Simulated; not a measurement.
## Molecular dynamics of random rock-salt alloy of LiF and LiH (64 atoms)

How do the atoms of random rock-salt alloy of LiF and LiH (64 atoms) move, and what local order do they keep?

Main program and level: unnamed code; Kohn-Sham DFT, PBE, PAW (set soft_2), plane waves.

### Step 1. The starting structure

The cell holds 64 atoms: 32 Li, 24 H and 8 F. Cell: a = 8.138 Å, b = 8.138 Å, c = 8.138 Å, α = 90.0°, β = 90.0°, γ = 90.0°. It derives from LiF (rock-salt) and LiH, repeated 2×2×2. Rock-salt LiF, 2 x 2 x 2 conventional cells, 24 of 32 F sites given to H at random (x = 0.750), lattice by Vegard's rule (a = 4.069 Å); not relaxed, displaced by a Gaussian of 0.02 Å.

What the set-up can't give: The host structure and its lattice constant were typed by rule, without a check against the phase diagram. The Brillouin zone is sampled at Γ only, in a cell whose shortest periodic width is 8 Å.

### Step 2. Dynamics started at 400 K

Without a thermostat the total energy must stay constant, which tests forces and time step. The time step is 0.5 fs, short enough for the stretching of bonds to hydrogen.

input.yaml

```yaml
crystal:
  lattice:
    - [8.138, 0.0, 0.0]
    - [0.0, 8.138, 0.0]
    - [0.0, 0.0, 8.138]
  atoms:
    - { symbol: Li, position: [0.9994, 0.0019, 0.99933] }
    - { symbol: H, position: [0.2476, 0.99982, 0.99748] }
    - { symbol: Li, position: [0.00057, 0.24557, 0.24974] }
    - { symbol: F, position: [0.2468, 0.24986, 0.24851] }
    - { symbol: Li, position: [0.2507, 0.0014, 0.24704] }
    - { symbol: H, position: [0.99766, 0.99887, 0.25478] }
    - { symbol: Li, position: [0.25313, 0.24826, 0.99544] }
    - { symbol: H, position: [0.99766, 0.25236, 0.00042] }
    - { symbol: Li, position: [0.00312, 0.99959, 0.50193] }
    - { symbol: H, position: [0.25158, 0.99957, 0.50112] }
    - { symbol: Li, position: [0.99406, 0.2487, 0.7447] }
    - { symbol: H, position: [0.2501, 0.24931, 0.75112] }
    - { symbol: Li, position: [0.24451, 0.99749, 0.75001] }
    - { symbol: H, position: [0.00151, 0.99873, 0.74484] }
    - { symbol: Li, position: [0.25115, 0.24926, 0.5044] }
    - { symbol: F, position: [0.00105, 0.25093, 0.50175] }
    - { symbol: Li, position: [0.00288, 0.50434, 0.99792] }
    - { symbol: H, position: [0.24855, 0.49979, 0.99638] }
    - { symbol: Li, position: [0.99969, 0.75393, 0.24975] }
    - { symbol: H, position: [0.25224, 0.75273, 0.25221] }
    - { symbol: Li, position: [0.24956, 0.49994, 0.25353] }
    - { symbol: H, position: [0.99383, 0.5008, 0.2507] }
    - { symbol: Li, position: [0.24723, 0.74868, 0.00162] }
    - { symbol: H, position: [0.99983, 0.7487, 0.99731] }
    - { symbol: Li, position: [0.99872, 0.49845, 0.49663] }
    - { symbol: H, position: [0.2494, 0.4964, 0.50178] }
    - { symbol: Li, position: [0.00125, 0.74774, 0.75175] }
    - { symbol: F, position: [0.24995, 0.7477, 0.75304] }
    - { symbol: Li, position: [0.24635, 0.50349, 0.74742] }
    - { symbol: H, position: [0.00168, 0.49912, 0.75271] }
    - { symbol: Li, position: [0.25035, 0.74908, 0.49653] }
    - { symbol: F, position: [0.99905, 0.74837, 0.50105] }
    - { symbol: Li, position: [0.50345, 0.00578, 0.99985] }
    - { symbol: H, position: [0.74682, 0.99799, 0.99725] }
    - { symbol: Li, position: [0.50014, 0.24775, 0.24932] }
    - { symbol: F, position: [0.74748, 0.24912, 0.25082] }
    - { symbol: Li, position: [0.75448, 0.00135, 0.24767] }
    - { symbol: H, position: [0.50054, 0.999, 0.24747] }
    - { symbol: Li, position: [0.7544, 0.24838, 0.00192] }
    - { symbol: F, position: [0.49727, 0.25087, 0.99784] }
    - { symbol: Li, position: [0.49949, 0.99992, 0.50082] }
    - { symbol: H, position: [0.74984, 0.00138, 0.49876] }
    - { symbol: Li, position: [0.5005, 0.25011, 0.74796] }
    - { symbol: H, position: [0.74364, 0.25141, 0.74915] }
    - { symbol: Li, position: [0.74746, 0.00303, 0.75461] }
    - { symbol: H, position: [0.50149, 0.99487, 0.74854] }
    - { symbol: Li, position: [0.74351, 0.24523, 0.49985] }
    - { symbol: H, position: [0.49505, 0.25161, 0.49997] }
    - { symbol: Li, position: [0.50026, 0.49927, 0.00174] }
    - { symbol: H, position: [0.75374, 0.49783, 0.99747] }
    - { symbol: Li, position: [0.50063, 0.75219, 0.24648] }
    - { symbol: H, position: [0.74699, 0.74782, 0.25265] }
    - { symbol: Li, position: [0.74869, 0.49995, 0.2502] }
    - { symbol: H, position: [0.49957, 0.49634, 0.2498] }
    - { symbol: Li, position: [0.75022, 0.75116, 0.99881] }
    - { symbol: H, position: [0.5022, 0.74979, 0.99873] }
    - { symbol: Li, position: [0.49948, 0.5046, 0.49926] }
    - { symbol: F, position: [0.74945, 0.50135, 0.49471] }
    - { symbol: Li, position: [0.50029, 0.74983, 0.74819] }
    - { symbol: F, position: [0.7504, 0.74917, 0.74904] }
    - { symbol: Li, position: [0.74949, 0.50095, 0.75066] }
    - { symbol: H, position: [0.50148, 0.49843, 0.74865] }
    - { symbol: Li, position: [0.74673, 0.75372, 0.50106] }
    - { symbol: H, position: [0.50025, 0.74914, 0.50082] }
kpoints:
  mp_grid: { grid: [1, 1, 1] }
hamiltonian:
  xc: pbe
scf:
  occupations: { method: fixed }
output:
  forces: true
md:
  timestep: 0.5
  n_steps: 200
  ensemble: nve
  temperature: 400
  initial_velocities: maxwell_boltzmann
  seed: 6368
```

Run with:

```
$ dft run input.yaml --threads 4 --pin off --max-ram 8192MiB --backend cpu --events-out ev --progress --plain --runs-dir out
```

Numbers of over 12 decimals in the logs are rounded to 6 here.

The program printed:

```text
Warning: md: disabling space-group detection — thermal motion breaks the input geometry's symmetry, so no spatial operation reduces the k-mesh or symmetrises the density; time reversal is kept, so that k and −k are solved as one point where they differ and the mesh holds both, and exact exchange and, on two spinor components, a DFT+U term hold to it where the run has them: [...]
Engine: dft, aarch64-unknown-linux-gnu
Pseudopotentials: kind: paw
Pseudopotential: Li, paw, valence charge 3, recommended cutoff 420 eV (normal), Li.paw
Pseudopotential: H, paw, valence charge 1, recommended cutoff 420 eV (normal), H.paw
Pseudopotential: F, paw, valence charge 7, recommended cutoff 420 eV (normal), F.paw
[... 5 lines on functional and potentials left out ...]
Crystal: 64 atoms, lattice volume = 538.956 Å³
Basis set: ecut = 420 eV, 10443 PW (Γ), exchange–correlation on 120×120×120 points (8 copies of the dense FFT grid, shifted against one another)
Bands: 152, of which v1, the nominal top of the filled ones, is band 88 counted from 1 (87 counted from 0)
Symmetry: 1 space group operations
k-points: 1
[... 7 lines on functional and potentials left out ...]
Initial density: superposition of atomic densities (neutral atoms: chi_scale 0, normalization atom), corrected by the library's trained network
Initial wavefunctions: pseudopotential atomic-orbital guess
Functional: x = pbe(κ = 0.804, μ = 0.219515), c = pbe(β = 0.066725)
SCF iter   1: F=—  HF=-13440.915290 eV  |F-HF|=—  |Δ(HF+E_count)|=         —  Δρ=2.32e-3  dr2=3.79e-2  ethr=1.77e-3  ⟨swp⟩=11.0  Hψ=668  notcnv=0  defer=62
preconditioner: auto → Resta (q_TF=auto, 2.264 Å⁻¹)  ε∞=2.2  [insulator: Δε(μ)=4.149 eV  Ē_g=14.223 eV  n_scr=92 (ndim 8)  ℏωp=15.7 eV  f_vac=0.000  ε∞_Penn≈2.2]
SCF iter   2: F=—  HF=-13440.909981 eV  |F-HF|=—  |Δ(HF+E_count)|=   5.31e-3  Δρ=1.18e-3  dr2=7.86e-3  ethr=2.15e-5  ⟨swp⟩=4.0  Hψ=204  notcnv=0  defer=62
SCF iter   3: F=—  HF=-13440.910555 eV  |F-HF|=—  |Δ(HF+E_count)|=   5.75e-4  Δρ=6.44e-4  dr2=1.67e-3  ethr=4.47e-6  ⟨swp⟩=4.0  Hψ=155  notcnv=0  defer=20
automatic band count: iteration 3 solves 110 bands in place of 152: the levels show a gap, and the empty bands left out lie too high to hold charge; the band table lists the bands solved (type scf.n_extra_bands for more)
SCF iter   4: F=—  HF=-13440.910459 eV  |F-HF|=—  |Δ(HF+E_count)|=   9.62e-5  Δρ=1.51e-4  dr2=7.63e-5  ethr=9.50e-7  ⟨swp⟩=2.0  Hψ=153  notcnv=0  defer=20
SCF iter   5: F=—  HF=-13440.911821 eV  |F-HF|=—  |Δ(HF+E_count)|=   1.36e-3  Δρ=3.89e-5  dr2=4.66e-6  ethr=4.34e-8  ⟨swp⟩=2.0  Hψ=183  notcnv=0  defer=20
SCF iter   6: F=—  HF=-13440.912273 eV  |F-HF|=—  |Δ(HF+E_count)|=   4.52e-4  Δρ=1.51e-5  dr2=6.29e-7  ethr=2.65e-9  ⟨swp⟩=2.0  Hψ=159  notcnv=0  defer=20
SCF iter   7: F=-13440.912274 eV  HF=-13440.912274 eV  |F-HF|=3.16e-8  |Δ(HF+E_count)|=   3.41e-7  Δρ=2.40e-6  dr2=1.73e-8  ethr=3.64e-11  ⟨swp⟩=3.0  Hψ=353  notcnv=0
SCF 1 converged in 7 iterations: F = -13440.912274 eV  dr2 = 1.73e-8
  greatest PAW one-centre occupation: 1.000 electrons in one spin orbital (limit 2), on the Li atom at site 24 (counted from 0), in its partial waves of l = 0
md step     0: t =     0.00 fs  T =   400.0 K  F+E_penalty+E_count = -13440.91227383 eV  E_kin = 3.257352 eV  conserved = -13437.65492186 eV  (7 SCF iters)
[... from here on, the SCF cycles and remarks between the steps are left out ...]
md step     1: t =     0.50 fs  T =   399.5 K  F+E_penalty+E_count = -13440.90843752 eV  E_kin = 3.253515 eV  conserved = -13437.65492259 eV  (7 SCF iters)
md step     2: t =     1.00 fs  T =   397.0 K  F+E_penalty+E_count = -13440.88805365 eV  E_kin = 3.233151 eV  conserved = -13437.65490272 eV  (7 SCF iters)
md step     3: t =     1.50 fs  T =   392.5 K  F+E_penalty+E_count = -13440.85146481 eV  E_kin = 3.196602 eV  conserved = -13437.65486267 eV  (7 SCF iters)
md step     4: t =     2.00 fs  T =   386.1 K  F+E_penalty+E_count = -13440.79934667 eV  E_kin = 3.144543 eV  conserved = -13437.65480318 eV  (7 SCF iters)
md step     5: t =     2.50 fs  T =   378.0 K  F+E_penalty+E_count = -13440.73269562 eV  E_kin = 3.077971 eV  conserved = -13437.65472463 eV  (4 SCF iters)
md step     6: t =     3.00 fs  T =   368.2 K  F+E_penalty+E_count = -13440.65280999 eV  E_kin = 2.998181 eV  conserved = -13437.65462918 eV  (3 SCF iters)
md step     7: t =     3.50 fs  T =   356.9 K  F+E_penalty+E_count = -13440.56126504 eV  E_kin = 2.906745 eV  conserved = -13437.65451965 eV  (3 SCF iters)
md step     8: t =     4.00 fs  T =   344.5 K  F+E_penalty+E_count = -13440.45988144 eV  E_kin = 2.805485 eV  conserved = -13437.65439678 eV  (2 SCF iters)
md step     9: t =     4.50 fs  T =   331.1 K  F+E_penalty+E_count = -13440.35068682 eV  E_kin = 2.696424 eV  conserved = -13437.65426267 eV  (4 SCF iters)
md step    10: t =     5.00 fs  T =   317.0 K  F+E_penalty+E_count = -13440.23587149 eV  E_kin = 2.581750 eV  conserved = -13437.65412168 eV  (7 SCF iters)
md step    11: t =     5.50 fs  T =   302.5 K  F+E_penalty+E_count = -13440.11773644 eV  E_kin = 2.463759 eV  conserved = -13437.65397738 eV  (3 SCF iters)
md step    12: t =     6.00 fs  T =   287.9 K  F+E_penalty+E_count = -13439.99863494 eV  E_kin = 2.344800 eV  conserved = -13437.65383539 eV  (2 SCF iters)
md step    13: t =     6.50 fs  T =   273.5 K  F+E_penalty+E_count = -13439.88090831 eV  E_kin = 2.227210 eV  conserved = -13437.65369844 eV  (4 SCF iters)
md step    14: t =     7.00 fs  T =   259.5 K  F+E_penalty+E_count = -13439.76681578 eV  E_kin = 2.113248 eV  conserved = -13437.65356793 eV  (2 SCF iters)
md step    15: t =     7.50 fs  T =   246.2 K  F+E_penalty+E_count = -13439.65846287 eV  E_kin = 2.005011 eV  conserved = -13437.65345157 eV  (3 SCF iters)
md step    16: t =     8.00 fs  T =   233.9 K  F+E_penalty+E_count = -13439.55773017 eV  E_kin = 1.904378 eV  conserved = -13437.65335221 eV  (2 SCF iters)
md step    17: t =     8.50 fs  T =   222.6 K  F+E_penalty+E_count = -13439.46620506 eV  E_kin = 1.812931 eV  conserved = -13437.65327413 eV  (3 SCF iters)
md step    18: t =     9.00 fs  T =   212.7 K  F+E_penalty+E_count = -13439.38512678 eV  E_kin = 1.731903 eV  conserved = -13437.65322371 eV  (2 SCF iters)
md step    19: t =     9.50 fs  T =   204.1 K  F+E_penalty+E_count = -13439.31534184 eV  E_kin = 1.662142 eV  conserved = -13437.65319986 eV  (3 SCF iters)
md step    20: t =    10.00 fs  T =   197.0 K  F+E_penalty+E_count = -13439.25727852 eV  E_kin = 1.604078 eV  conserved = -13437.65320022 eV  (7 SCF iters)
md step    21: t =    10.50 fs  T =   191.3 K  F+E_penalty+E_count = -13439.21094367 eV  E_kin = 1.557720 eV  conserved = -13437.65322390 eV  (2 SCF iters)
md step    22: t =    11.00 fs  T =   187.0 K  F+E_penalty+E_count = -13439.17594003 eV  E_kin = 1.522669 eV  conserved = -13437.65327096 eV  (3 SCF iters)
md step    23: t =    11.50 fs  T =   184.0 K  F+E_penalty+E_count = -13439.15150320 eV  E_kin = 1.498164 eV  conserved = -13437.65333901 eV  (3 SCF iters)
[...]
md step   193: t =    96.50 fs  T =   223.9 K  F+E_penalty+E_count = -13439.47722050 eV  E_kin = 1.823385 eV  conserved = -13437.65383577 eV  (3 SCF iters)
md step   194: t =    97.00 fs  T =   225.5 K  F+E_penalty+E_count = -13439.49056102 eV  E_kin = 1.836690 eV  conserved = -13437.65387142 eV  (3 SCF iters)
md step   195: t =    97.50 fs  T =   227.3 K  F+E_penalty+E_count = -13439.50465858 eV  E_kin = 1.850748 eV  conserved = -13437.65391037 eV  (2 SCF iters)
md step   196: t =    98.00 fs  T =   229.0 K  F+E_penalty+E_count = -13439.51889751 eV  E_kin = 1.864946 eV  conserved = -13437.65395157 eV  (3 SCF iters)
md step   197: t =    98.50 fs  T =   230.7 K  F+E_penalty+E_count = -13439.53263715 eV  E_kin = 1.878644 eV  conserved = -13437.65399309 eV  (2 SCF iters)
md step   198: t =    99.00 fs  T =   232.2 K  F+E_penalty+E_count = -13439.54524317 eV  E_kin = 1.891211 eV  conserved = -13437.65403218 eV  (2 SCF iters)
md step   199: t =    99.50 fs  T =   233.6 K  F+E_penalty+E_count = -13439.55611744 eV  E_kin = 1.902051 eV  conserved = -13437.65406652 eV  (3 SCF iters)
md step   200: t =   100.00 fs  T =   234.6 K  F+E_penalty+E_count = -13439.56472539 eV  E_kin = 1.910630 eV  conserved = -13437.65409555 eV  (7 SCF iters)
SCF converged after 7 iterations
Free energy (F): -13439.564725 eV
Harris-Foulkes:  -13439.564725 eV  (|F-HF|=9.47e-9)
Internal energy: -13439.564725 eV  (E = F + TS)
E sigma→0 (E₀):  -13439.564725 eV
Fermi energy:    1.515921 eV
--- Per-component energies (eV) ---
  E_band       = -3288.579167
  E_kinetic    = 2705.475276
  E_local      = -10506.236611  (includes V_loc(G=0)·N_el)
  E_nonlocal   = -439.307829
  E_hartree    = 3735.202712
  E_xc         = -1218.691632
  E_vxc        = -1566.991204  (∫ρ·V_xc dr)
  E_paw        = -2290.433171  (= ΣΔE_a)
  E_vpaw       = -951.912792  (= ΣTr[D̂ρ^β])
  E_aug_tail   = -0.011696  (compensation charges beyond the density's cutoff)
  E_ewald      = -5425.561775
  E_smearing   = -0.000000  (= −TS)
  E_closure    = -0.000000  (closes the sum)
  Σ components = -13439.564725   (vs F -13439.564725, Δ=0.00e0)
--- Forces (eV/Å), atoms counted from 1 ---
  atom   1  Li    -0.03740616    -0.08785971    -0.17603498
  atom   2  H     -0.27938775     0.17000633     0.09869801
  atom   3  Li    -0.15865206    -0.32024195    -0.21794777
  atom   4  F     -0.18931062     0.13598328    -0.32386055
  atom   5  Li     0.17611084    -0.00639250     0.12676299
  atom   6  H      0.47609264    -0.14425673    -0.06904762
  atom   7  Li    -0.29901352     0.14027483     0.01255467
  atom   8  H      0.42845328    -0.50162496     0.00432735
  atom   9  Li     0.12761419     0.07461354     0.17897214
  atom  10  H      0.24973196     0.08256848    -0.11730690
  atom  11  Li     0.48765861    -0.08645864     0.00831807
  atom  12  H      0.01128810    -0.27641066    -0.13347050
  atom  13  Li     0.04881299     0.01617901     0.16097352
  atom  14  H     -0.15644801     0.41398024     0.21303470
[...]
atom  63  Li    -0.54242706    -0.00839057     0.28933807
  atom  64  H      0.00603080    -0.34487635     0.03575197
  max |Σ_I F_I| component: 1.36e-4 eV/Å
--- MD trajectory: 200 steps, t = 0.0 → 100.0 fs ---
  final state: T = 234.6 K   F+E_penalty+E_count = -13439.56472539 eV   E_kin = 1.910630 eV
  conserved energy: peak-to-peak 1.723e-3 eV (2.692e-5 eV/atom) over 100.0 fs
```

The job ended after 3.2 min (4 threads of Arm Neoverse V1, shared host; peak memory 0.56 GiB; 12 min of CPU time).

The program notes that it switched symmetry off.

Rows from the run:

```tsv
time (fs)	T (K)	potential (meV/atom)	conserved (meV/atom)
0.0	400	0.0	0.00
6.5	273	16.1	0.02
13.5	182	27.8	0.02
20.0	173	28.9	0.01
26.5	115	36.2	0.02
33.5	177	28.3	0.01
40.0	212	23.9	0.01
46.5	210	24.1	0.02
53.5	242	20.1	0.01
60.0	213	23.8	0.02
66.5	205	24.8	0.02
73.5	204	24.9	0.02
80.0	201	25.4	0.02
86.5	226	22.2	0.01
93.5	219	23.0	0.02
100.0	235	21.1	0.01
```

Mean square displacement from the first frame to the last: Li 0.023 Å², H 0.019 Å², F 0.012 Å².

Mean square displacement against time lag:

```tsv
time lag (fs)	F (Å²)	H (Å²)	Li (Å²)
0.5	6.7e-6	1.2e-4	2.1e-5
2.5	1.6e-4	0.00288	5.1e-4
4.5	5.2e-4	0.00898	0.00163
6.5	0.00107	0.0177	0.00333
8.5	0.00179	0.0282	0.00557
10.5	0.00266	0.0395	0.00827
12.5	0.00366	0.0505	0.0114
14.5	0.00479	0.0603	0.0148
17.0	0.00633	0.0695	0.0195
19.0	0.00765	0.0738	0.0235
21.0	0.00903	0.0750	0.0276
23.0	0.0105	0.0731	0.0319
25.0	0.0119	0.0687	0.0361
27.0	0.0134	0.0624	0.0404
29.0	0.0148	0.0550	0.0446
31.0	0.0163	0.0475	0.0487
33.5	0.0180	0.0393	0.0537
35.5	0.0194	0.0345	0.0575
37.5	0.0207	0.0316	0.0611
39.5	0.0219	0.0308	0.0646
41.5	0.0230	0.0319	0.0678
43.5	0.0240	0.0346	0.0707
45.5	0.0249	0.0385	0.0734
47.5	0.0257	0.0430	0.0757
50.0	0.0265	0.0486	0.0782
```

The drift taken off is the plain mean over atoms, not the centre of mass, so with hydrogen in the cell the heavy atoms' values at short lags are too large.

Over the second half of 100 fs the temperature averages 217 K with swings of 13 K r.m.s. The conserved energy stays within 0.027 meV/atom, peak to peak. From first frame to last Li has the largest mean square displacement, 0.023 Å² at the end; the farthest move is 0.32 Å. The mean temperature of 217 K lies well off the 400 K of the input: without a thermostat, part of the starting kinetic energy flows into potential energy (about half from a start near a minimum). The run spans 0.10 ps, too short for its means to be equilibrium values.

### Step 3. Distances and neighbours late in the run

The g(r) is a mean over the second half; what follows it is taken at the last frame.

Density 1.23 g/cm³, 8.421 Å³ an atom.

Mean of 14 frames. g(r), total and by pair (bins of 0.2 Å):

```tsv
r (Å)	total	Li-Li	Li-H	Li-F	H-H	H-F	F-F
1.70	0.07	0.00	0.19	0.04	0.00	0.00	0.00
1.90	2.10	0.00	4.21	4.25	0.00	0.00	0.00
2.10	2.29	0.00	4.52	4.77	0.00	0.00	0.00
2.30	0.38	0.00	0.80	0.60	0.00	0.00	0.00
2.50	0.05	0.07	0.05	0.08	0.06	0.00	0.00
2.70	1.24	2.50	0.00	0.00	2.56	2.36	2.15
2.90	2.96	5.79	0.00	0.00	5.66	6.68	5.78
3.10	0.62	1.31	0.02	0.00	1.25	1.15	0.26
3.30	0.35	0.04	0.74	0.41	0.02	0.05	0.00
3.50	1.29	0.00	2.44	2.97	0.00	0.00	0.00
3.70	0.53	0.05	1.06	0.94	0.04	0.00	0.00
3.90	0.38	0.75	0.06	0.00	0.67	0.75	0.55
4.10	0.68	1.29	0.03	0.00	1.38	1.39	1.85
4.30	0.63	0.34	1.01	0.75	0.33	0.29	0.03
4.50	2.12	0.02	4.17	4.39	0.01	0.00	0.00
4.70	1.41	0.51	2.36	2.49	0.39	0.33	0.08
4.90	1.72	3.14	0.21	0.14	3.19	3.64	2.81
5.10	1.29	2.55	0.00	0.00	2.51	2.92	1.88
5.30	0.11	0.27	0.00	0.00	0.22	0.13	0.09
5.50	0.13	0.30	0.00	0.00	0.27	0.17	0.11
5.70	0.69	1.23	0.05	0.03	1.29	1.57	1.58
5.90	0.94	0.84	1.13	0.89	0.81	0.68	0.74
6.10	1.65	0.20	3.02	3.46	0.17	0.10	0.04
6.30	1.25	1.40	1.16	0.99	1.38	1.47	0.96
6.50	1.25	1.97	0.48	0.38	2.00	2.33	1.98
6.70	1.15	0.39	1.92	2.06	0.33	0.23	0.25
6.90	0.72	0.37	1.08	1.04	0.46	0.12	0.91
7.10	0.53	0.55	0.52	0.41	0.70	0.19	2.25
```

Bonds by pair of elements; cutoffs follow the first minimum of g(r), held within bounds set by covalent radii, and pairs that aren't listed don't count as bonded (cutoffs were set anew for this text, so counts can differ from the run's own analysis):

```tsv
pair A-B	cutoff (Å)	bonds	mean length (Å)	spread (Å)	shortest (Å)	B about A	A about B
Li-H	2.31	140	2.04	0.12	1.73	4.38	5.83
Li-F	2.68	48	2.03	0.105	1.84	1.5	6
```

The cutoff for Li-H falls short of the minimum of g(r), so counts run low and odd coordinations can be artefacts.

How many atoms have how many bonded neighbours:

```tsv
element	mean	4	5	6
F	6	0	0	8
H	5.83	0	4	20
Li	5.88	1	2	29
```

Bond angles (no mean is given where the spread exceeds 20°):

```tsv
angle	count	mean (°)	spread (°)
Li-H-Li	340	-	-
H-Li-H	251	-	-
F-Li-H	184	-	-
Li-F-Li	120	-	-
F-Li-F	26	-	-
```

Bond length by coordination (bonds to H left out):

```tsv
element	coordination	atoms	mean bond length (Å)
Li	5	2	2.04
Li	6	26	2.03
```

First main peaks of g(r), for some of the pairs, lie near 2.87 Å (Li-Li), 1.99 Å (Li-H), 1.99 Å (Li-F), 2.88 Å (H-H), 2.83 Å (H-F) and 2.91 Å (F-F).

[end of part 1 of 2]

[Logs are printed without paths, hosts, clocks, repeated set-up lines and the standing remarks that a program may print on its own settings, such as how far it seeks lower states.]

[Hosts, paths, dates, database ids (printed as entryN), source tags and the programs' standing remarks are cut or masked in the printed files.]
